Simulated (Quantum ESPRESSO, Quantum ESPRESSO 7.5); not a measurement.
## 1T-SnS2, 2 layers, AA stacking, stepped through biaxial strain

Aim: how the results for 1T-SnS2, 2 layers, AA stacking change with biaxial strain.

Method: plane-wave DFT, PBE, GBRV ultrasoft pseudopotentials (geometry by pw.x at PBE-D3(BJ), GBRV ultrasoft), in Quantum ESPRESSO 7.5.

Most raw output is cut from this account.

**1. Set-up**

The cell holds 6 atoms: 4 S and 2 Sn. Its edges and angles: a = 3.700 Å, b = 3.700 Å, c = 21.830 Å, α = 90.0°, β = 90.0°, γ = 120.0°. It derives from SnS2. Vacuum lies along c.

Set-up: Cell and atoms are first relaxed with a D3(BJ) correction; each strained cell is then held and the atoms relax in it. A periodic run with 15 Å of vacuum in the starting cell gives the vacuum levels, and bands follow along a path.

Members -2, -1, 0, 1 and 2 took the same steps and show in the table alone.

**2. Relaxing cell and ions of the reference**

What the set-up leaves free in this member is relaxed.

Input file ref.relax.in:

```
&control
  prefix = 'ref.relax'
  outdir = './out'
  pseudo_dir = './pseudo'
  nstep = 80
  forc_conv_thr = 0.0004
  calculation = 'vc-relax'
  etot_conv_thr = 1e-06
/
&system
  ibrav = 0
  nat = 6
  ntyp = 2
  ecutwfc = 50
  ecutrho = 250
  vdw_corr = 'grimme-d3'
  dftd3_version = 4
  occupations = 'smearing'
  smearing = 'fd'
  degauss = 0.004
/
&electrons
  conv_thr = 1e-09
  mixing_beta = 0.4
  electron_maxstep = 120
  mixing_mode = 'plain'
/
&ions
/
&cell
  cell_dofree = '2Dxy'
  press_conv_thr = 0.3
/
ATOMIC_SPECIES
  S   32.0600  s_pbe_v1.4.uspp.F.UPF
  Sn  118.7100  sn_pbe_v1.4.uspp.F.UPF
CELL_PARAMETERS angstrom
  3.70000000000000 0.00000000000000 0.00000000000000
  -1.85000000000000 3.20429399400242 0.00000000000000
  0.00000000000000 0.00000000000000 21.83033368530590
ATOMIC_POSITIONS crystal
  S   0.666666666700 0.333333333300 0.343558651375
  Sn  0.000000000000 0.000000000000 0.385133069541
  S   0.333333333300 0.666666666700 0.426707487707
  S   0.666666666700 0.333333333300 0.573292512293
  Sn  0.000000000000 0.000000000000 0.614866930459
  S   0.333333333300 0.666666666700 0.656441348625
K_POINTS automatic
  12 12 1 0 0 0
```

Started as:

```bash
OMP_NUM_THREADS=1 mpirun -n 4 pw.x -nk 4 -in ref.relax.in > ref.relax.out
```

Wall time 20 min (4 MPI ranks of Arm Neoverse V1, shared host); peak memory 1 GiB; 81 min of CPU time.

Relaxation path:

| step | energy less that of the first step (eV) | largest force (eV/Å) | volume (Å³) |
| --- | --- | --- | --- |
| 1 | 0.0000 | 6.1404 | 258.82 |
| 2 | -4.0853 | 3.3778 | 278.68 |
| 3 | -5.6656 | 1.7108 | 291.89 |
| 4 | -6.1250 | 0.8098 | 296.74 |
| 5 | -6.2998 | 0.2929 | 295.79 |
| 6 | -6.4610 | 0.1776 | 289.95 |
| 7 | -6.6642 | 0.6458 | 276.65 |
| 8 | -6.8243 | 0.6783 | 262.58 |
| 9 | -6.8759 | 0.2359 | 257.31 |
| 10 | -6.8814 | 0.2174 | 258.44 |
| 11 | -6.8885 | 0.2080 | 259.04 |
| 12 | -6.9004 | 0.2305 | 259.43 |
| 13 | -6.9191 | 0.2804 | 259.55 |
| 14 | -6.9442 | 0.3220 | 259.32 |
| 15 | -6.9767 | 0.3492 | 258.54 |
| 16 | -7.0154 | 0.3428 | 257.02 |
| 17 | -7.0533 | 0.2691 | 254.31 |
| 18 | -7.0673 | 0.1102 | 251.99 |
| 19 | -7.0681 | 0.0348 | 251.61 |
| 20 | -7.0682 | 0.0065 | 251.60 |
| 21 | -7.0682 | 0.0034 | 251.62 |
| 22 | -7.0462 | 0.0034 | 251.62 |

| cell as run | before | after | change |
| --- | --- | --- | --- |
| a (Å) | 3.700 | 3.648 | -1.4 % |
| b (Å) | 3.700 | 3.648 | -1.4 % |

The atoms that moved most (Å, along periodic axes as changes of fractional coordinates times the final cell, across vacuum about the mean position):

| atom | dx | dy | dz | length |
| --- | --- | --- | --- | --- |
| S6 | 0.000 | 0.000 | 1.017 | 1.017 |
| S1 | 0.000 | 0.000 | -1.017 | 1.017 |
| Sn5 | 0.000 | 0.000 | 0.435 | 0.435 |
| Sn2 | 0.000 | 0.000 | -0.435 | 0.435 |
| S4 | 0.000 | 0.000 | -0.145 | 0.145 |
| S3 | 0.000 | 0.000 | 0.145 | 0.145 |

The relaxed structure:

```xyz
6
Lattice="3.6482 0.0000 0.0000 -1.8241 3.1594 0.0000 0.0000 0.0000 21.8303" Properties=species:S:1:pos:R:3
S     1.8241    1.0531    6.4830
Sn    0.0000    0.0000    7.9725
S     0.0000    2.1063    9.4597
S     1.8241    1.0531   12.3707
Sn    0.0000    0.0000   13.8578
S     0.0000    2.1063   15.3473
```

 The last row is no step: it is a fresh SCF in the final cell with a new plane-wave basis, +22 meV from the row before, a sign that the cell is biased by the basis (Pulay stress).

This step gave:

```
free energy  : -5648.5639 eV
Fermi energy : 1.174 eV
```

**3. Relaxing the ions, -4 %**

Input file m0.relax.in:

```
&control
  prefix = 'm0.relax'
  outdir = './out'
  pseudo_dir = './pseudo'
  nstep = 40
  forc_conv_thr = 0.0003
  calculation = 'relax'
  tstress = .true.
/
&system
  ibrav = 0
  nat = 6
  ntyp = 2
  ecutwfc = 50
  ecutrho = 250
  vdw_corr = 'grimme-d3'
  dftd3_version = 4
  occupations = 'smearing'
  smearing = 'fd'
  degauss = 0.002
/
&electrons
  conv_thr = 1e-09
  mixing_beta = 0.4
  electron_maxstep = 120
  mixing_mode = 'plain'
/
&ions
/
ATOMIC_SPECIES
  S   32.0600  s_pbe_v1.4.uspp.F.UPF
  Sn  118.7100  sn_pbe_v1.4.uspp.F.UPF
CELL_PARAMETERS angstrom
  3.50222923104000 0.00000000000000 0.00000000000000
  -1.75111461504000 3.03301948320000 0.00000000000000
  0.00000000000000 0.00000000000000 21.83033368500000
ATOMIC_POSITIONS crystal
  S   0.666666666700 0.333333333300 0.296973409800
  Sn  0.000000000000 0.000000000000 0.365203744000
  S   0.333333333300 0.666666666700 0.433327307300
  S   0.666666666700 0.333333333300 0.566672692700
  Sn  0.000000000000 0.000000000000 0.634796256000
  S   0.333333333300 0.666666666700 0.703026590200
K_POINTS automatic
  12 12 1 0 0 0
```

Started as:

```bash
OMP_NUM_THREADS=1 mpirun -n 4 pw.x -nk 4 -in m0.relax.in > m0.relax.out
```

Wall time 13 min (4 MPI ranks); peak memory 0.93 GiB.

Step by step:

| step | energy less that of the first step (eV) | largest force (eV/Å) |
| --- | --- | --- |
| 1 | 0.0000 | 0.6546 |
| 2 | -0.0290 | 0.4755 |
| 3 | -0.0498 | 0.2861 |
| 4 | -0.0607 | 0.0301 |
| 5 | -0.0608 | 0.0261 |
| 6 | -0.0609 | 0.0324 |
| 7 | -0.0611 | 0.0385 |
| 8 | -0.0614 | 0.0450 |
| 9 | -0.0619 | 0.0516 |
| 10 | -0.0625 | 0.0582 |
| 11 | -0.0634 | 0.0637 |
| 12 | -0.0646 | 0.0665 |
| 13 | -0.0658 | 0.0624 |
| 14 | -0.0664 | 0.0454 |
| 15 | -0.0666 | 0.0285 |
| 16 | -0.0667 | 0.0069 |

The atoms that moved most (Å):

| atom | dx | dy | dz | length |
| --- | --- | --- | --- | --- |
| S6 | 0.000 | 0.000 | 0.143 | 0.143 |
| S1 | 0.000 | 0.000 | -0.143 | 0.143 |
| Sn2 | 0.000 | 0.000 | -0.092 | 0.092 |
| Sn5 | 0.000 | 0.000 | 0.092 | 0.092 |
| S4 | 0.000 | 0.000 | 0.041 | 0.041 |
| S3 | 0.000 | 0.000 | -0.041 | 0.041 |

The relaxation lowers the energy by 11 meV an atom.

Read from the output:

* free energy: -5648.2703 eV
* Fermi energy: 1.898 eV

**4. SCF with pw.x, -4 %**

The self-consistent run of this member.

Level of this step: plane-wave DFT, PBE, GBRV ultrasoft pseudopotentials (Quantum ESPRESSO 7.5).

Input file m0.scf.in:

```
&control
  prefix = 'm0.scf'
  outdir = './out'
  pseudo_dir = './pseudo'
  calculation = 'scf'
  tprnfor = .true.
/
&system
  ibrav = 0
  nat = 6
  ntyp = 2
  ecutwfc = 40
  ecutrho = 200
  occupations = 'smearing'
  smearing = 'fd'
  degauss = 0.002
  nbnd = 30
/
&electrons
  conv_thr = 1e-09
  mixing_beta = 0.4
  electron_maxstep = 120
  mixing_mode = 'plain'
/
ATOMIC_SPECIES
  S   32.0600  s_pbe_v1.4.uspp.F.UPF
  Sn  118.7100  sn_pbe_v1.4.uspp.F.UPF
CELL_PARAMETERS angstrom
  3.50222923104000 0.00000000000000 0.00000000000000
  -1.75111461504000 3.03301948320000 0.00000000000000
  0.00000000000000 0.00000000000000 21.83033368500000
ATOMIC_POSITIONS crystal
  S   0.666666666700 0.333333333300 0.290436139500
  Sn  0.000000000000 0.000000000000 0.360972263900
  S   0.333333333300 0.666666666700 0.431441720900
  S   0.666666666700 0.333333333300 0.568558279100
  Sn  0.000000000000 0.000000000000 0.639027736100
  S   0.333333333300 0.666666666700 0.709563860500
K_POINTS automatic
  12 12 1 0 0 0
```

Started as:

```bash
OMP_NUM_THREADS=1 mpirun -n 4 pw.x -nk 4 -in m0.scf.in > m0.scf.out
```

It took 44 s on 4 MPI ranks; peak memory 0.62 GiB.

This step gave:

```
free energy                          : -5646.3702 eV
Fermi energy                         : 1.940 eV
valence top, on the run's zero       : 1.283 eV
conduction bottom, on the run's zero : 2.561 eV
gap by band count                    : 1.278 eV
```

**5. Electrostatic potential, -4 %**

plot_num = 11 writes the bare and Hartree potential, from which vacuum levels or, in a crystal, the mean potential are read.

Input file m0.pot.in:

```
&inputpp
  prefix = 'm0.scf'
  outdir = './out'
  filplot = 'm0.pot.dat'
  plot_num = 11
/
```

Started as:

```bash
OMP_NUM_THREADS=1 mpirun -n 4 pp.x -in m0.pot.in > m0.pot.out
```

Elapsed: 1 s, on 4 MPI ranks; peak memory 0.09 GiB.

Numbers from this step:

| Property | Result |
| --- | --- |
| slope of the potential below | -7.01e-5 eV/Å |
| lower vacuum line continued to the bottom atoms, over the valence top | 6.310 eV |
| vacuum level at the lower face over the valence top of the mesh | 6.311 eV |

Electrostatic potential energy of an electron; zero at the highest filled level of the SCF mesh. Table of potential energy, planar mean by z:

| z (Å) | potential energy, planar mean (eV) |
| --- | --- |
| 0.0 | 6.31 |
| 0.5 | 6.31 |
| 1.0 | 6.31 |
| 1.5 | 6.31 |
| 2.0 | 6.31 |
| 2.5 | 6.31 |
| 3.0 | 6.31 |
| 3.5 | 6.30 |
| 4.0 | 6.28 |
| 4.5 | 6.18 |
| 5.0 | 5.69 |
| 5.5 | 3.26 |
| 6.0 | -5.53 |
| 6.5 | -9.47 |
| 7.0 | -4.88 |
| 7.5 | -10.8 |
| 8.0 | -13.6 |
| 8.5 | -7.15 |
| 9.0 | -6.68 |
| 9.5 | -9.36 |
| 10.0 | -0.407 |
| 10.5 | 4.75 |
| 11.0 | 5.50 |
| 11.5 | 3.80 |
| 12.0 | -4.04 |
| 12.5 | -9.87 |
| 13.0 | -5.07 |
| 13.5 | -9.73 |
| 14.0 | -14.0 |
| 14.5 | -8.17 |
| 15.0 | -5.78 |
| 15.5 | -9.75 |
| 16.0 | -1.86 |
| 16.5 | 4.53 |
| 17.0 | 5.94 |
| 17.5 | 6.23 |
| 18.0 | 6.29 |
| 18.5 | 6.31 |
| 19.0 | 6.31 |
| 19.5 | 6.31 |
| 20.0 | 6.31 |
| 20.5 | 6.31 |
| 21.0 | 6.31 |
| 21.5 | 6.31 |

**6. Bands along a path, -4 %**

Bands along a path place the edges.

m0.bands.in, as its differences from the input of step 4:

```diff
@@ -1,7 +1,6 @@
 &control
-  prefix = 'm0.scf'
+  prefix = 'm0.bands'
   outdir = './out'
   pseudo_dir = './pseudo'
-  calculation = 'scf'
-  tprnfor = .true.
+  calculation = 'bands'
 /
@@ -16,6 +15,6 @@
   degauss = 0.002
-  nbnd = 30
+  nbnd = 32
 /
 &electrons
-  conv_thr = 1e-09
+  conv_thr = 1e-07
   mixing_beta = 0.4
@@ -38,3 +37,7 @@
   S   0.333333333300 0.666666666700 0.709563860500
-K_POINTS automatic
-  12 12 1 0 0 0
+K_POINTS crystal_b
+4
+  0.0000000000 0.0000000000 0.0000000000 12
+  0.5000000000 0.0000000000 0.0000000000 12
+  0.3333333333 0.3333333333 0.0000000000 12
+  0.0000000000 0.0000000000 0.0000000000 1
```

Started as:

```bash
cp -r out/m0.scf.save out/m0.bands.save
cp out/m0.scf.xml out/m0.bands.xml
OMP_NUM_THREADS=1 mpirun -n 4 pw.x -nk 4 -in m0.bands.in > m0.bands.out
```

Elapsed: 61 s, on 4 MPI ranks; peak memory 0.39 GiB; 4 min of CPU time.

Band numbers count within the set of bands kept for display. Electronic bands along the path, in eV, zero at the highest filled level of the SCF mesh; v1 is the highest filled band, c1 the lowest empty one:

| point | v4 | v3 | v2 | v1 | c1 | c2 | c3 | c4 |
| --- | --- | --- | --- | --- | --- | --- | --- | --- |
| Γ | -0.09 | -0.09 | -0.04 | -0.04 | 2.55 | 3.21 | 4.14 | 4.17 |
| halfway | -1.52 | -0.83 | -0.26 | -0.14 | 2.50 | 2.80 | 4.75 | 5.06 |
| M | -1.23 | -1.00 | -0.55 | -0.40 | 1.28 | 1.52 | 4.48 | 4.49 |
| halfway | -1.34 | -1.27 | -1.02 | -0.86 | 2.07 | 2.15 | 4.93 | 5.40 |
| K | -1.48 | -1.48 | -0.99 | -0.99 | 2.04 | 2.56 | 5.10 | 5.10 |
| halfway | -1.22 | -1.13 | -0.86 | -0.52 | 2.95 | 2.96 | 5.36 | 5.38 |
| Γ | -0.09 | -0.09 | -0.04 | -0.04 | 2.55 | 3.21 | 4.14 | 4.17 |

Along this path the valence top lies near Γ and the conduction bottom at M.

**7. Relaxation with pw.x, -3 %**

Level of this step: plane-wave DFT, PBE-D3(BJ), GBRV ultrasoft pseudopotentials (Quantum ESPRESSO 7.5).

Input file m1.relax.in:

```
&control
  prefix = 'm1.relax'
  outdir = './out'
  pseudo_dir = './pseudo'
  nstep = 40
  forc_conv_thr = 0.0003
  calculation = 'relax'
  tstress = .true.
/
&system
  ibrav = 0
  nat = 6
  ntyp = 2
  ecutwfc = 50
  ecutrho = 250
  vdw_corr = 'grimme-d3'
  dftd3_version = 4
  occupations = 'smearing'
  smearing = 'fd'
  degauss = 0.002
/
&electrons
  conv_thr = 1e-09
  mixing_beta = 0.4
  electron_maxstep = 120
  mixing_mode = 'plain'
/
&ions
/
ATOMIC_SPECIES
  S   32.0600  s_pbe_v1.4.uspp.F.UPF
  Sn  118.7100  sn_pbe_v1.4.uspp.F.UPF
CELL_PARAMETERS angstrom
  3.53871078553000 0.00000000000000 0.00000000000000
  -1.76935539228000 3.06461343615000 0.00000000000000
  0.00000000000000 0.00000000000000 21.83033368500000
ATOMIC_POSITIONS crystal
  S   0.666666666700 0.333333333300 0.296973409800
  Sn  0.000000000000 0.000000000000 0.365203744000
  S   0.333333333300 0.666666666700 0.433327307300
  S   0.666666666700 0.333333333300 0.566672692700
  Sn  0.000000000000 0.000000000000 0.634796256000
  S   0.333333333300 0.666666666700 0.703026590200
K_POINTS automatic
  12 12 1 0 0 0
```

Started as:

```bash
OMP_NUM_THREADS=1 mpirun -n 4 pw.x -nk 4 -in m1.relax.in > m1.relax.out
```

Elapsed: 13 min, on 4 MPI ranks; peak memory 0.94 GiB.

Step by step:

| step | energy less that of the first step (eV) | largest force (eV/Å) |
| --- | --- | --- |
| 1 | 0.0000 | 0.4705 |
| 2 | -0.0151 | 0.3481 |
| 3 | -0.0262 | 0.2180 |
| 4 | -0.0328 | 0.0310 |
| 5 | -0.0329 | 0.0187 |
| 6 | -0.0330 | 0.0265 |
| 7 | -0.0331 | 0.0320 |
| 8 | -0.0332 | 0.0373 |
| 9 | -0.0335 | 0.0426 |
| 10 | -0.0338 | 0.0476 |
| 11 | -0.0343 | 0.0512 |
| 12 | -0.0350 | 0.0523 |
| 13 | -0.0357 | 0.0469 |
| 14 | -0.0361 | 0.0307 |
| 15 | -0.0362 | 0.0190 |
| 16 | -0.0363 | 0.0024 |

The atoms that moved most (Å):

| atom | dx | dy | dz | length |
| --- | --- | --- | --- | --- |
| S6 | 0.000 | 0.000 | 0.109 | 0.109 |
| S1 | 0.000 | 0.000 | -0.109 | 0.109 |
| Sn5 | 0.000 | 0.000 | 0.071 | 0.071 |
| Sn2 | 0.000 | 0.000 | -0.071 | 0.071 |
| S3 | 0.000 | 0.000 | -0.033 | 0.033 |
| S4 | 0.000 | 0.000 | 0.033 | 0.033 |

The relaxed structure:

```xyz
6
Lattice="3.5387 0.0000 0.0000 -1.7694 3.0646 0.0000 0.0000 0.0000 21.8303" Properties=species:S:1:pos:R:3
S     1.7694    1.0215    6.3742
Sn    0.0000    0.0000    7.9013
S     0.0000    2.0431    9.4267
S     1.7694    1.0215   12.4036
Sn    0.0000    0.0000   13.9290
S     0.0000    2.0431   15.4561
```

The relaxation lowers the energy by 6 meV an atom.

Numbers from this step:

| Property | Result |
| --- | --- |
| free energy | -5648.3914 eV |
| Fermi energy | 1.724 eV |

**8. Ground state, -3 %**

Level of this step: plane-wave DFT, PBE, GBRV ultrasoft pseudopotentials (Quantum ESPRESSO 7.5).

Input file m1.scf.in:

```
&control
  prefix = 'm1.scf'
  outdir = './out'
  pseudo_dir = './pseudo'
  calculation = 'scf'
  tprnfor = .true.
/
&system
  ibrav = 0
  nat = 6
  ntyp = 2
  ecutwfc = 40
  ecutrho = 200
  occupations = 'smearing'
  smearing = 'fd'
  degauss = 0.002
  nbnd = 30
/
&electrons
  conv_thr = 1e-09
  mixing_beta = 0.4
  electron_maxstep = 120
  mixing_mode = 'plain'
/
ATOMIC_SPECIES
  S   32.0600  s_pbe_v1.4.uspp.F.UPF
  Sn  118.7100  sn_pbe_v1.4.uspp.F.UPF
CELL_PARAMETERS angstrom
  3.53871078553000 0.00000000000000 0.00000000000000
  -1.76935539228000 3.06461343615000 0.00000000000000
  0.00000000000000 0.00000000000000 21.83033368500000
ATOMIC_POSITIONS crystal
  S   0.666666666700 0.333333333300 0.291988053100
  Sn  0.000000000000 0.000000000000 0.361941540500
  S   0.333333333300 0.666666666700 0.431816096100
  S   0.666666666700 0.333333333300 0.568183903900
  Sn  0.000000000000 0.000000000000 0.638058459500
  S   0.333333333300 0.666666666700 0.708011946900
K_POINTS automatic
  12 12 1 0 0 0
```

Started as:

```bash
OMP_NUM_THREADS=1 mpirun -n 4 pw.x -nk 4 -in m1.scf.in > m1.scf.out
```

Wall time 43 s (4 MPI ranks); peak memory 0.61 GiB.

This step gave:

- free energy: -5646.5184 eV
- Fermi energy: 1.804 eV
- valence top, on the run's zero: 1.036 eV
- conduction bottom, on the run's zero: 2.382 eV
- gap by band count: 1.346 eV

**9. Relaxation with pw.x, 3 %**

Level of this step: plane-wave DFT, PBE-D3(BJ), GBRV ultrasoft pseudopotentials (Quantum ESPRESSO 7.5).

Input file m7.relax.in:

```
&control
  prefix = 'm7.relax'
  outdir = './out'
  pseudo_dir = './pseudo'
  nstep = 40
  forc_conv_thr = 0.0003
  calculation = 'relax'
  tstress = .true.
/
&system
  ibrav = 0
  nat = 6
  ntyp = 2
  ecutwfc = 50
  ecutrho = 250
  vdw_corr = 'grimme-d3'
  dftd3_version = 4
  occupations = 'smearing'
  smearing = 'fd'
  degauss = 0.002
/
&electrons
  conv_thr = 1e-09
  mixing_beta = 0.4
  electron_maxstep = 120
  mixing_mode = 'plain'
/
&ions
/
ATOMIC_SPECIES
  S   32.0600  s_pbe_v1.4.uspp.F.UPF
  Sn  118.7100  sn_pbe_v1.4.uspp.F.UPF
CELL_PARAMETERS angstrom
  3.75760011247000 0.00000000000000 0.00000000000000
  -1.87880005572000 3.25417715385000 0.00000000000000
  0.00000000000000 0.00000000000000 21.83033368500000
ATOMIC_POSITIONS crystal
  S   0.666666666700 0.333333333300 0.296973409800
  Sn  0.000000000000 0.000000000000 0.365203744000
  S   0.333333333300 0.666666666700 0.433327307300
  S   0.666666666700 0.333333333300 0.566672692700
  Sn  0.000000000000 0.000000000000 0.634796256000
  S   0.333333333300 0.666666666700 0.703026590200
K_POINTS automatic
  12 12 1 0 0 0
```

Started as:

```bash
OMP_NUM_THREADS=1 mpirun -n 4 pw.x -nk 4 -in m7.relax.in > m7.relax.out
```

Wall time 16 min (4 MPI ranks); peak memory 1 GiB; 62 min of CPU time.

The steps of the relaxation:

| step | energy less that of the first step (eV) | largest force (eV/Å) |
| --- | --- | --- |
| 1 | 0.0000 | 0.3635 |
| 2 | -0.0090 | 0.2947 |
| 3 | -0.0166 | 0.2194 |
| 4 | -0.0237 | 0.1079 |
| 5 | -0.0256 | 0.0176 |
| 6 | -0.0256 | 0.0175 |
| 7 | -0.0257 | 0.0175 |
| 8 | -0.0257 | 0.0176 |
| 9 | -0.0258 | 0.0177 |
| 10 | -0.0259 | 0.0177 |
| 11 | -0.0261 | 0.0177 |
| 12 | -0.0263 | 0.0175 |
| 13 | -0.0267 | 0.0170 |
| 14 | -0.0273 | 0.0162 |
| 15 | -0.0280 | 0.0147 |
| 16 | -0.0289 | 0.0119 |
| 17 | -0.0299 | 0.0083 |
| 18 | -0.0303 | 0.0030 |

The atoms that moved most (Å):

| atom | dx | dy | dz | length |
| --- | --- | --- | --- | --- |
| S6 | 0.000 | 0.000 | -0.134 | 0.134 |
| S1 | 0.000 | 0.000 | 0.134 | 0.134 |
| Sn5 | 0.000 | 0.000 | -0.096 | 0.096 |
| Sn2 | 0.000 | 0.000 | 0.096 | 0.096 |
| S3 | 0.000 | 0.000 | 0.058 | 0.058 |
| S4 | 0.000 | 0.000 | -0.058 | 0.058 |

Final coordinates:

```cif
data_structure
_symmetry_space_group_name_H-M 'P 1'
_symmetry_Int_Tables_number 1
_cell_length_a 3.7576
_cell_length_b 3.7576
_cell_length_c 21.8303
_cell_angle_alpha 90.000
_cell_angle_beta 90.000
_cell_angle_gamma 120.000
_cell_volume 266.94
loop_
_atom_site_label
_atom_site_type_symbol
_atom_site_fract_x
_atom_site_fract_y
_atom_site_fract_z
_atom_site_occupancy
S1 S 0.66667 0.33333 0.30312 1
Sn2 Sn 0.00000 0.00000 0.36961 1
S3 S 0.33333 0.66667 0.43599 1
S4 S 0.66667 0.33333 0.56401 1
Sn5 Sn 0.00000 0.00000 0.63039 1
S6 S 0.33333 0.66667 0.69688 1
```

The relaxation lowers the energy by 5 meV an atom.

Read from the output:

```
free energy  : -5648.4983 eV
Fermi energy : 0.761 eV
```

(Part 1 of 2 ends here.)

[Logs are printed without paths, hosts, clocks, repeated set-up lines and the standing remarks that a program may print on its own settings, such as how far it seeks lower states.]

[Hosts, paths, dates, database ids (printed as entryN), source tags and the programs' standing remarks are cut or masked in the printed files.]

[Maps of the electrostatic potential energy from the unnamed code leave out the sawtooth potential of an applied field or a dipole correction, so their vacuum need not be flat; planar profiles and work functions include it.]
